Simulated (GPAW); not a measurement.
Records of electronic-structure calculations.

```xyz
3
Lattice="3.191 0.000 0.000 -1.596 2.764 0.000 0.000 0.000 20.945" Properties=species:S:1:pos:R:3 subject="Work function of 1T-VS2 monolayer at several levels" method="GPAW, PAW setups; slab in vacuum (and 2 further levels or steps)" program="GPAW 26.7.0" settings_of_one_run="mode pw, cutoff 400 eV, PBE, k mesh (12, 12), fermi-dirac smearing, smearing width 0.05 eV, nbands 160, dipole on, probe 6.8 Å, vac 9 Å, collinear spin, starting moments 0 1 0 μB" cost="9 runs, 21 min in all on 1 thread of INTEL XEON PLATINUM 8581C at 2.30GHz (Emerald Rapids), shared host (the runs of this entry)" notes="One magnetic start was tried; another order may lie lower. The layer’s cell and atoms come from the relaxation; spin-orbit coupling and temperature are left out." work_function_both_faces="5.53 eV" dipole_along_the_normal="-1.3e-4 e Å"
S     1.596    0.921    9.000
V     0.000    0.000   10.472
S     0.000    1.842   11.945
```

[Logs are printed without paths, hosts, clocks, repeated set-up lines and the standing remarks that a program may print on its own settings, such as how far it seeks lower states.]

[Hosts, paths, dates, database ids (printed as entryN), source tags and the programs' standing remarks are cut or masked in the printed files.]
